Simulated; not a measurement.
# Transmission past a defect: SiC wire along [110], 4 atoms a period, H-terminated, Au placed on top of one Si, part 4 of 4

Wanted: the relaxed defect and the transmission past it, beside the channels of the perfect wire.

DFT PBE, plane waves, PAW; relaxation of a wire's period (the session's first sound run).

So far. Step 3 (Bands of the perfect wire): At the computed energy nearest the Fermi level there are 0 channels a spin; the gap is 4.62 eV. Step 4 (Relaxing the junction): The largest force component on a free atom ends at 0.023 eV/Å, under the limit of 0.06. Au ends nearest to H at 1.76 Å and Si at 2.84 Å.

## Step 5: Transmission

This step: DFT PBE, plane waves, PAW; transmission of a junction in a wire.

The cell is now read as a scatterer between two semi-infinite leads, named by two sites one period apart. The scattering states in its self-consistent potential are matched to the leads' states at each energy. One point across is taken, as for a wire in vacuum.

The input, input.yaml:

```yaml
crystal:
  lattice:
    - [11.58, 0.0, 0.0]
    - [0.0, 10.749, 0.0]
    - [0.0, 0.0, 28.246024136]
  atoms:
    - { symbol: H, position: [0.287120246, 0.53706541, 0.0] }
    - { symbol: Si, position: [0.367589594, 0.428076052, 0.0] }
    - { symbol: C, position: [0.65061819, 0.570227072, 0.0] }
    - { symbol: H, position: [0.707816418, 0.652152796, 0.0] }
    - { symbol: H, position: [0.706842532, 0.487419408, 0.0] }
    - { symbol: C, position: [0.458408212, 0.433441899, 0.055555556] }
    - { symbol: H, position: [0.488619038, 0.687049105, 0.055555556] }
    - { symbol: H, position: [0.511971577, 0.348164295, 0.055555556] }
    - { symbol: Si, position: [0.560481325, 0.570918001, 0.055555556] }
    - { symbol: H, position: [0.295578739, 0.312101722, 0.0] }
    - { symbol: H, position: [0.287120246, 0.53706541, 0.111111111] }
    - { symbol: Si, position: [0.367589594, 0.428076052, 0.111111111] }
    - { symbol: C, position: [0.65061819, 0.570227072, 0.111111111] }
    - { symbol: H, position: [0.707816418, 0.652152796, 0.111111111] }
    - { symbol: H, position: [0.706842532, 0.487419408, 0.111111111] }
    - { symbol: C, position: [0.458408212, 0.433441899, 0.166666667] }
    - { symbol: H, position: [0.488619038, 0.687049105, 0.166666667] }
    - { symbol: H, position: [0.511971577, 0.348164295, 0.166666667] }
    - { symbol: Si, position: [0.560481325, 0.570918001, 0.166666667] }
    - { symbol: H, position: [0.295578739, 0.312101722, 0.111111111] }
    - { symbol: H, position: [0.287120246, 0.53706541, 0.222222222] }
    - { symbol: Si, position: [0.367589594, 0.428076052, 0.222222222] }
    - { symbol: C, position: [0.65061819, 0.570227072, 0.222222222] }
    - { symbol: H, position: [0.707816418, 0.652152796, 0.222222222] }
    - { symbol: H, position: [0.706842532, 0.487419408, 0.222222222] }
    - { symbol: C, position: [0.458408212, 0.433441899, 0.277777778] }
    - { symbol: H, position: [0.488619038, 0.687049105, 0.277777778] }
    - { symbol: H, position: [0.511971577, 0.348164295, 0.277777778] }
    - { symbol: Si, position: [0.560481325, 0.570918001, 0.277777778] }
    - { symbol: H, position: [0.295578739, 0.312101722, 0.222222222] }
[... 55 atom lines left out ...]
    - { symbol: C, position: [0.458408212, 0.433441899, 0.944444444] }
    - { symbol: H, position: [0.488619038, 0.687049105, 0.944444444] }
    - { symbol: H, position: [0.511971577, 0.348164295, 0.944444444] }
    - { symbol: Si, position: [0.560481325, 0.570918001, 0.944444444] }
    - { symbol: H, position: [0.295578739, 0.312101722, 0.888888889] }
    - { symbol: Au, position: [0.5584824062, 0.8307982761, 0.4994157674], spin: 0.19 }
magnetization:
  spin_polarized: true
kpoints:
  mp_grid: { grid: [1, 1, 3] }
scf:
  occupations: { method: fermi_dirac, width: 0.05 }
hamiltonian:
  xc: pbe
output:
  transmission:
    e_range: [-1.26, 1.26]
    de: 0.035
    kmesh: [1, 1]
    reduced_basis: true
    leads: [[81, 1]]
  dos: { projected: true, e_range: [-4, 3] }
  write_potential: true
  write_density: true
  volumetric_format: npy
  elf: true
basis:
  ecutwfc: "350 eV"
```

Atom lines that are left out differ too.

Run with:

```sh
$ dft run input.yaml --threads 4 --pin off --max-ram 16384MiB --backend cpu --events-out ev --progress --plain --runs-dir out
```

Numbers of over 12 decimals in the logs are rounded to 6 here.

Output:

```text
[...]
Crystal: 91 atoms, lattice volume = 3515.879 Å³
Basis set: ecut = 350 eV, 52301 PW (Γ)
Bands: 200, of which v1, the nominal top of the filled ones, is band 109 counted from 1 (108 counted from 0)
Symmetry: 1 space group operations
[...]
k-points: 2 of 3 (time reversal used)
[...]
Starting moments: Σ|m| = 0.35 μB on 2 of 91 sites
[...]
SCF iter   1: F=—  HF=-30028.611849 eV  |F-HF|=—  |Δ(HF+E_count)|=         —  Δρ=3.07e-2 (↑3.07e-2 ↓3.07e-2)  dr2=1.68e2  dr2_m=2.08e-2  M=0.341 μB ∫|m|=0.349 μB  β_m=0.30  ethr=3.10e-3  ⟨swp⟩=9.0  Hψ=4731  notcnv=0  defer=66
[...]
SCF iter  18: F=-29975.266731 eV  HF=-29975.266731 eV  |F-HF|=9.46e-11  |Δ(HF+E_count)|=   1.61e-9  Δρ=8.85e-8 (↑8.85e-8 ↓5.70e-8)  dr2=2.71e-10  dr2_m=1.31e-10  M=0.999 μB ∫|m|=1.051 μB  ethr=1.00e-12  ⟨swp⟩=3.2  Hψ=1681  notcnv=0
SCF 1 converged in 18 iterations: F = -29975.266731 eV  dr2 = 2.71e-10
[...]
transmission: 66 of 396 steps passed
transmission: 99 of 396 steps passed
[...]
transmission: 396 of 396 steps passed
WARN: The output density's exchange-correlation potential varies sharply where the density is thin. Do not read a vacuum level from v_tot or v_xc, or from such a field of the output density. On a cell that repeats whose density bears no net charge and no dipole along the vacuum's axis use v_es (v_loc + v_h of the components); under efield.dipole_correction with no amplitude use v_es + v_field, which holds any externa [...]
Second SCF, for the conductance: iteration 1, dr2 2.800e-7 eV
Second SCF, for the conductance: iteration 2, dr2 6.879e-8 eV
Second SCF, for the conductance: iteration 3, dr2 2.419e-8 eV
Second SCF, for the conductance: iteration 4, dr2 1.083e-9 eV
Second SCF, for the conductance: iteration 5, dr2 1.517e-9 eV
transmission: 66 of 396 steps passed
transmission: 99 of 396 steps passed
[...]
transmission: 396 of 396 steps passed
SCF converged after 18 iterations
Magnetization: 0.9994 μB (108.9997 up, 108.0003 down)
Absolute magnetization: 1.0575 μB (∫|ρ↑−ρ↓|, with the PAW one-centre terms)
[...]
Per-site moments (μB) at R_I (Å): [(7.953295900021801e-9, 0.617482), (1.8945228044651795e-9, 0.617482), (4.411014211684591e-8, 0.454538), (-7.0490014211939815e-9, 0.454538), (1.7094720146923855e-8, 0.454907), (-4.621842414340175e-9, 0.456549), (-1.4342555757763422e-8, 0.618851), (1.434688447379817e-9, 0.456549), (9.216592953955423e-9, 0.618851), (-2.3760168781614484e-9, 0.618667), (1.2773178783336818e-8, 0.617482), ( [...]
Free energy (F): -29975.266731 eV
[...]
Internal energy: -29975.266441 eV  (E = F + TS)
E sigma→0 (E₀):  -29975.266586 eV
Entropy (-TS):   -0.000290 eV (-0.003 meV/atom)
Fermi energy:    -2.213398 eV
[...]
--- Band table (eV) ---
  k-point 0 ↑: bands = [... 105 lower, -4.5256, -4.4682, -4.0100, -2.6156, 0.5202, 0.7629, 0.8925, 0.9031, ... 87 higher]
  k-point 1 ↑: bands = [... 105 lower, -4.4693, -4.2948, -4.0819, -2.6156, 0.5484, 0.7684, 0.8278, 0.8871, ... 87 higher]
  k-point 0 ↓: bands = [... 105 lower, -4.5156, -4.2089, -4.0089, -1.8112, 0.5875, 0.8669, 0.9619, 1.0002, ... 87 higher]
  k-point 1 ↓: bands = [... 105 lower, -4.2916, -4.2089, -4.0807, -1.8112, 0.6353, 0.8109, 0.9126, 0.9583, ... 87 higher]
--- Transmission ---
  basis      : 911 plane waves across, 33 finite elements along
  points     : 1, standing for a mesh of 1 x 1
[...]
crystal 0  : H6Si2C2, at the sites [81, 1], period 3.1384 Å, over 18.83 Å; its Hamiltonian steps by up to 2.4 meV
[...]
channels       : 0.000000e0 up, 0.000000e0 down
[...]
slowest decay  : 0.2738 /Å at (0.0000, 0.0000)
  junction   : crystal 0 to crystal 0, 1.66 to 26.76 Å
    transmission   : 0.000000e0 up, 0.000000e0 down
[...]
```

Elapsed: 21 min, on 4 threads of Arm Neoverse V1, shared host; peak memory 8 GiB.

Numbers from this step:

- energy at zero smearing: -29975.2666 eV
- total moment: 0.9994 μB
- absolute moment: 1.058 μB
- transmission at the energy nearest the Fermi level, spin up: 0
- transmission at the energy nearest the Fermi level, spin down: 0
- channels at the energy nearest the Fermi level, spin up: 0
- channels at the energy nearest the Fermi level, spin down: 0
- step of the lead's Hamiltonian: 2.4 meV
- slowest decay in the lead at the energy nearest the Fermi level: 0.2738 Å⁻¹

Transmission against energy, zero at the Fermi level:

| energy (eV) | spin up | spin down |
| --- | --- | --- |
| -1.26 | 0 | 0 |
| -1.19 | 0 | 0 |
| -1.08 | 0 | 0 |
| -1.01 | 0 | 0 |
| -0.91 | 0 | 0 |
| -0.84 | 0 | 0 |
| -0.73 | 0 | 0 |
| -0.67 | 0 | 0 |
| -0.56 | 0 | 0 |
| -0.49 | 0 | 0 |
| -0.39 | 0 | 0 |
| -0.32 | 0 | 0 |
| -0.21 | 0 | 0 |
| -0.14 | 0 | 0 |
| -0.04 | 0 | 0 |
| 0.00 | 0 | 0 |
| 0.04 | 0 | 0 |
| 0.14 | 0 | 0 |
| 0.21 | 0 | 0 |
| 0.32 | 0 | 0 |
| 0.39 | 0 | 0 |
| 0.49 | 0 | 0 |
| 0.56 | 0 | 0 |
| 0.67 | 0 | 0 |
| 0.73 | 0 | 0 |
| 0.84 | 0 | 0 |
| 0.91 | 0 | 0 |
| 1.01 | 0 | 0 |
| 1.08 | 0 | 0 |
| 1.19 | 0 | 0 |
| 1.26 | 0 | 0 |

The open channels of the lead by energy, zero at the Fermi level:

| energy (eV) | spin up | spin down |
| --- | --- | --- |
| -1.26 | 0 | 0 |
| -1.19 | 0 | 0 |
| -1.08 | 0 | 0 |
| -1.01 | 0 | 0 |
| -0.91 | 0 | 0 |
| -0.84 | 0 | 0 |
| -0.73 | 0 | 0 |
| -0.67 | 0 | 0 |
| -0.56 | 0 | 0 |
| -0.49 | 0 | 0 |
| -0.39 | 0 | 0 |
| -0.32 | 0 | 0 |
| -0.21 | 0 | 0 |
| -0.14 | 0 | 0 |
| -0.04 | 0 | 0 |
| 0.00 | 0 | 0 |
| 0.04 | 0 | 0 |
| 0.14 | 0 | 0 |
| 0.21 | 0 | 0 |
| 0.32 | 0 | 0 |
| 0.39 | 0 | 0 |
| 0.49 | 0 | 0 |
| 0.56 | 0 | 0 |
| 0.67 | 0 | 0 |
| 0.73 | 0 | 0 |
| 0.84 | 0 | 0 |
| 0.91 | 0 | 0 |
| 1.01 | 0 | 0 |
| 1.08 | 0 | 0 |
| 1.19 | 0 | 0 |
| 1.26 | 0 | 0 |

Projected DOS an atom over height of the atomic layer and energy from the Fermi level.  broadened by a Gaussian of 0.15 eV, since few k-points sample the long cell.

Values in states/eV, 12 rows by 16 columns, each cell a mean:
```
0.00 0.00 0.00 0.00 0.00 0.00 0.00 0.00 0.00 0.00 0.00 0.00 0.00 0.00 0.00 0.00
0.00 0.00 0.00 0.00 0.00 0.00 0.00 0.00 0.06 0.00 0.00 0.00 0.00 0.00 0.00 0.00
0.00 0.00 0.00 0.00 0.00 0.00 0.00 0.00 0.31 0.00 0.00 0.00 0.00 0.00 0.00 0.00
0.00 0.00 0.00 0.00 0.00 0.00 0.00 0.00 0.15 0.00 0.00 0.00 0.00 0.00 0.00 0.00
0.00 0.00 0.00 0.00 0.00 0.00 0.00 0.00 0.22 0.00 0.00 0.00 0.00 0.00 0.00 0.00
0.00 0.00 0.00 0.00 0.00 0.00 0.00 0.00 0.00 0.00 0.00 0.00 0.00 0.00 0.00 0.00
0.01 0.01 0.01 0.01 0.01 0.01 0.01 0.01 0.02 0.01 0.01 0.01 0.01 0.01 0.01 0.01
0.07 0.07 0.07 0.07 0.07 0.07 0.06 0.06 0.55 0.06 0.06 0.06 0.07 0.07 0.07 0.07
0.15 0.19 0.16 0.18 0.17 0.16 0.17 0.13 1.94 0.13 0.16 0.16 0.17 0.18 0.16 0.20
0.23 0.33 0.26 0.29 0.29 0.26 0.34 0.23 1.42 0.25 0.32 0.27 0.27 0.31 0.24 0.35
0.47 0.73 0.56 0.64 0.63 0.53 0.61 0.35 0.45 0.39 0.58 0.59 0.60 0.69 0.51 0.77
0.70 0.72 0.71 0.70 0.70 0.69 0.77 0.67 0.42 0.69 0.75 0.68 0.69 0.70 0.71 0.73
```
Columns: height of the atomic layer (Å) from 0 to 26.7; rows upwards: energy from the Fermi level (eV) from -3.98 to 1.47.

Spin density in the ca plane at fractional y = 0.562, with atoms of C and Si and H within 0.2 Å of it.

Ten even steps from '0' (-0.17 × 1e-2 e/Å³) to '9' (1.75 × 1e-2 e/Å³), each cell a mean:
```
00000000000000000000000000000000000000000000
00000000000000000000000000000000000000000000
00000000000000000000000000000000000000000000
00000000000000000000000000000000000000000000
00000000000000000000000000000000000000000000
00000000000000000000000000000000011100000011
00000000000000000000000000000000112110000012
00000000000000000000000000000000012100010002
00000000000000000000000000000000011000110001
00000000000000000000000000000001111001221001
00000000000000000000000000000000000013333210
00000000000000000000000000000000001136998421
00000000000000000000000000000011111124675311
00000000000000000000000000000000001112222111
00000000000000000000000000000000000111111111
00000000000000000000000000000000000000000000
00000000000000000000000000000000000000000000
00000000000000000000000000000000000000000000
00000000000000000000000000000000000000000000
00000000000000000000000000000000000000000000
00000000000000000000000000000000000000000000
00000000000000000000000000000000000000000000
00000000000000000000000000000000000000000000
00000000000000000000000000000000000000000000
```
Columns run along c (16.0 Å, from fractional 0.00 to 0.57 of the cell), rows up along a (11.6 Å). Atoms in or near the plane, at fractional coordinates: C at (0.00, 0.65), Si at (0.06, 0.56), C at (0.11, 0.65), Si at (0.17, 0.56), C at (0.22, 0.65), Si at (0.28, 0.56), C at (0.33, 0.65), Si at (0.39, 0.56), H at (0.44, 0.29), C at (0.44, 0.65), Si at (0.50, 0.57), H at (0.56, 0.29), C at (0.56, 0.65).

Electrostatic potential energy in the ca plane at fractional y = 0.562, with atoms of C and Si and H within 0.2 Å of it. With pseudopotentials it is smooth inside the atoms' cores, unlike the true potential.

Values in eV, 13 rows by 16 columns, each cell a mean:
```
  2   2   2   2   2   2   2   2   2   2   2   2   2   2   2   2
  2   2   2   2   2   2   2   2   2   2   2   2   2   2   2   2
  1   2   2   1   2   2   1   2   2   1   2   2   2   2   2   2
-10   0   0 -11   0   0 -12  -2   0 -10  -3   1  -7  -4   1  -6
-46 -11 -12 -46 -13 -13 -44 -17 -15 -39 -20 -13 -35 -24 -13 -30
 -7 -39 -36  -7 -34 -41  -7 -29 -46  -8 -23 -49 -10 -18 -51 -13
 -2 -16 -14  -1 -13 -16  -2  -9 -15  -2  -8 -20  -3  -6 -22  -4
 -1   0   0  -1   0   0  -1   0   0  -1   0   0   0   0   0   0
 -3   1   1  -4   1   1  -6   0   1  -5   0   2  -2   0   2  -1
 -8   2   1  -9   1   2 -11   1   2  -9  -1   2  -6  -2   2  -4
  2   2   2   2   2   2   2   2   2   2   2   2   2   2   2   2
  2   2   2   2   2   2   2   2   2   2   2   2   2   2   2   2
  2   2   2   2   2   2   2   2   2   2   2   2   2   2   2   2
```
Columns run along c (16.0 Å, from fractional 0.22 to 0.78 of the cell; values clipped at the 3rd and 97th percentile), rows up along a (11.6 Å). Atoms in or near the plane, at fractional coordinates: C at (0.22, 0.65), Si at (0.28, 0.56), C at (0.33, 0.65), Si at (0.39, 0.56), H at (0.44, 0.29), C at (0.44, 0.65), Si at (0.50, 0.57), H at (0.56, 0.29), C at (0.56, 0.65), Si at (0.61, 0.56), C at (0.67, 0.65), Si at (0.72, 0.56), C at (0.78, 0.65).

ELF in the ca plane at fractional y = 0.562, with atoms of C and Si and H within 0.2 Å of it. It is the smooth field of the valence electrons, not physical close to the nuclei.

Values in units of 1e-1, 13 rows by 16 columns, each cell a mean:
```
 0.0  0.0  0.0  0.0  0.0  0.0  0.0  0.0  0.0  0.0  0.0  0.0  0.0  0.0  0.0  0.0
 0.1  0.0  0.0  0.1  0.1  0.0  0.1  0.1  0.0  0.1  0.1  0.0  0.1  0.1  0.0  0.1
 1.9  0.6  0.4  1.8  0.8  0.2  1.5  0.8  0.2  1.3  1.0  0.1  1.2  1.2  0.1  1.0
 5.8  2.9  2.2  5.7  3.4  1.6  5.5  3.8  1.3  5.2  4.3  1.2  4.9  4.7  1.1  4.4
 4.6  7.4  6.6  4.8  7.5  6.0  5.2  7.4  5.7  5.7  7.1  5.5  6.3  6.5  5.4  7.0
 6.8  5.1  4.4  6.8  5.7  4.0  7.1  6.4  3.5  7.1  6.8  3.2  7.0  7.0  3.1  6.9
 1.0  3.6  4.0  1.1  2.8  3.7  1.3  2.4  3.8  1.5  2.1  3.9  1.7  1.8  3.9  2.0
 1.8  1.3  1.4  1.7  1.3  1.3  1.4  1.2  1.3  1.3  1.2  1.4  1.3  1.2  1.4  1.2
 9.2  3.7  2.5  9.1  4.8  1.6  8.6  5.5  1.1  8.2  6.5  0.7  7.6  7.4  0.6  6.8
10.0  5.8  4.3 10.0  7.1  3.1 10.0  8.0  2.2  9.9  8.9  1.5  9.7  9.6  1.2  9.2
 9.2  3.3  2.1  9.1  4.5  1.4  9.0  5.6  0.8  8.6  6.6  0.4  7.9  7.6  0.3  7.0
 1.8  0.2  0.1  1.8  0.4  0.1  2.1  0.8  0.0  1.8  1.1  0.0  1.5  1.4  0.0  1.2
 0.0  0.0  0.0  0.0  0.0  0.0  0.0  0.0  0.0  0.0  0.0  0.0  0.0  0.0  0.0  0.0
```
Columns run along c (16.0 Å, from fractional 0.43 to 1.00 of the cell), rows up along a (11.6 Å). Atoms in or near the plane, at fractional coordinates: H at (0.44, 0.29), C at (0.44, 0.65), Si at (0.50, 0.57), H at (0.56, 0.29), C at (0.56, 0.65), Si at (0.61, 0.56), C at (0.67, 0.65), Si at (0.72, 0.56), C at (0.78, 0.65), Si at (0.83, 0.56), C at (0.89, 0.65), Si at (0.94, 0.56).

The transmission at the computed energy nearest the Fermi level is 0 and 0 for spin up and down, with 0 spin-up and 0 spin-down channels open in the lead. The lead's Hamiltonian steps by 2.4 meV, which the program lets pass, though it counts in the error estimate.

## Step 6: What came out

What this shows: The undoped leads have a gap, so the conductance at their level is exponentially small; the transmission in the bands is what a gate or doping would reach. Transport is coherent and elastic here: the atoms are frozen, so scattering by vibrations plays no part. Adsorbates are named by the site where they were placed; the distances after each relaxation show where they ended. Plain hydrogen on a compound's surface is a simple closure: it may leave surface states, and facets that end in unlike atoms put a field across the wire, both of which shrink the gap. Spin-orbit coupling is left out, which matters for the bands of heavy atoms. No search over magnetic orders was made; another may lie lower. The adsorbed Au moved by 1.8 Å in the relaxation, so the site named is where it was put. A cutoff under the files' recommended one was taken to save time; its effect on T(E) was not tested here.

[Logs are printed without paths, hosts, clocks, repeated set-up lines and the standing remarks that a program may print on its own settings, such as how far it seeks lower states.]

[Hosts, paths, dates, database ids (printed as entryN), source tags and the programs' standing remarks are cut or masked in the printed files.]
